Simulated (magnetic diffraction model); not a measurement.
# Yb3Fe3Si2Ge below its ordering temperature

Space group P-62m (no. 189), a = 7.0130 Å, c = 4.0720 Å.

```csv
site,atom,x,y,z
3g,Yb,0,0.5768,1/2
1b,Ge,0,0,1/2
3f,Fe,0,0.2295,0
2c,Si,2/3,1/3,0
```

The compound is invented for this exercise: a known structure type with other elements, its cell scaled to their sizes and not relaxed.

Only Yb is taken to order (form factors of Yb3+); orders and moment sizes are assumed, and not adapted to the symmetry. Radiation: neutrons of λ = 2.0775 Å, 8° to 65°; isotropic B of 0.17 Å² (Yb), 0.25 Å² (Ge), 0.26 Å² (Fe) and 0.33 Å² (Si). The intensities are simulated: I ∝ L Σ (|F_N|² + |F_M⊥|²) for unpolarised neutrons, with F_M = 2.695 fm/μB × Σ f(s) S exp(2πi Q·r) exp(−B s²) at Q = H ± k (one set where k and −k are equivalent), only the part normal to Q counting and L = 1/(sin²θ cos θ). For collinear order S is the moment m, which repeats by lattice and centring translations R with the sign exp(−2πi k·R). Form factors are spin-only for 3d ions and dipole or tabulated for f ions, scattering lengths are Sears's of 1992, and absorption is left out. A label names one of the reflections at its angle. The strongest nuclear line in the range is 100, and lines under 0.2 are left out.

Above the ordering temperature:

```csv
2θ (°),index,I
19.70,(1 0 0),5.1
29.56,(0 0 1),1.5
34.46,(1 1 0),2.5
35.77,(1 0 1),6.8
40.01,(2 0 0),15.8
46.02,(1 1 1),78.4
50.52,(2 0 1),100.0
53.81,(2 1 0),61.5
61.35,(0 0 2),35.9
61.74,(3 0 0),12.6
62.59,(2 1 1),21.5
```

Below it (cell unchanged):

```csv
2θ (°),I
19.70,6.3
29.56,7.1
34.46,5.5
35.77,8.1
40.01,18.0
46.02,83.0
50.52,103.7
53.81,62.5
61.35,37.1
61.74,12.7
62.59,23.4
```

**Question.** Find the propagation vector, then choose among these models:
A. collinear moments along [120], 2.2 μB on Yb; signs + at (0, 0.5768, 1/2), + at (0.4232, 0.4232, 1/2), + at (0.5768, 0, 1/2)
B. collinear moments along [100], 2.2 μB on Yb; signs + at (0, 0.5768, 1/2), + at (0.4232, 0.4232, 1/2), − at (0.5768, 0, 1/2)
C. collinear moments along [100], 2.2 μB on Yb; signs + at (0, 0.5768, 1/2), + at (0.4232, 0.4232, 1/2), + at (0.5768, 0, 1/2)
D. collinear moments along [120], 2.2 μB on Yb; signs + at (0, 0.5768, 1/2), + at (0.4232, 0.4232, 1/2), − at (0.5768, 0, 1/2)

No line moves, and magnetic intensity falls on nuclear lines such as the one at 29.56°, so the magnetic cell equals the chemical primitive cell: k = 0.

Magnetic intensity, observed (below minus above) and for each model:

| 2θ (°) | index | observed | A | B | C | D |
| --- | --- | --- | --- | --- | --- | --- |
| 19.70 | (1 0 0) | 1.3 | 1.3 | 12.3 | 1.3 | 4.0 |
| 29.56 | (0 0 1) | 5.5 | 5.5 | 0.6 | 5.5 | 0.6 |
| 34.46 | (1 1 0) | 3.0 | 3.0 | 0.7 | 3.0 | 2.7 |
| 35.77 | (1 0 1) | 1.2 | 1.2 | 8.7 | 1.2 | 7.2 |
| 46.02 | (1 1 1) | 4.7 | 4.7 | 1.9 | 4.7 | 3.2 |
| 50.52 | (2 0 1) | 3.7 | 3.7 | 1.5 | 3.7 | 2.5 |
| 53.81 | (2 1 0) | 1.0 | 1.0 | 2.6 | 1.0 | 0.8 |
| 62.59 | (2 1 1) | 1.9 | 1.9 | 4.1 | 1.9 | 2.0 |

Models A and C match alike on every line, so these data can't choose among them (such ties are often domains of one structure).

The structure used: k = (0 0 0), collinear moments along [100], 2.2 μB on Yb; signs + at (0, 0.5768, 1/2), + at (0.4232, 0.4232, 1/2), + at (0.5768, 0, 1/2).

[Logs are printed without paths, hosts, clocks, repeated set-up lines and the standing remarks that a program may print on its own settings, such as how far it seeks lower states.]
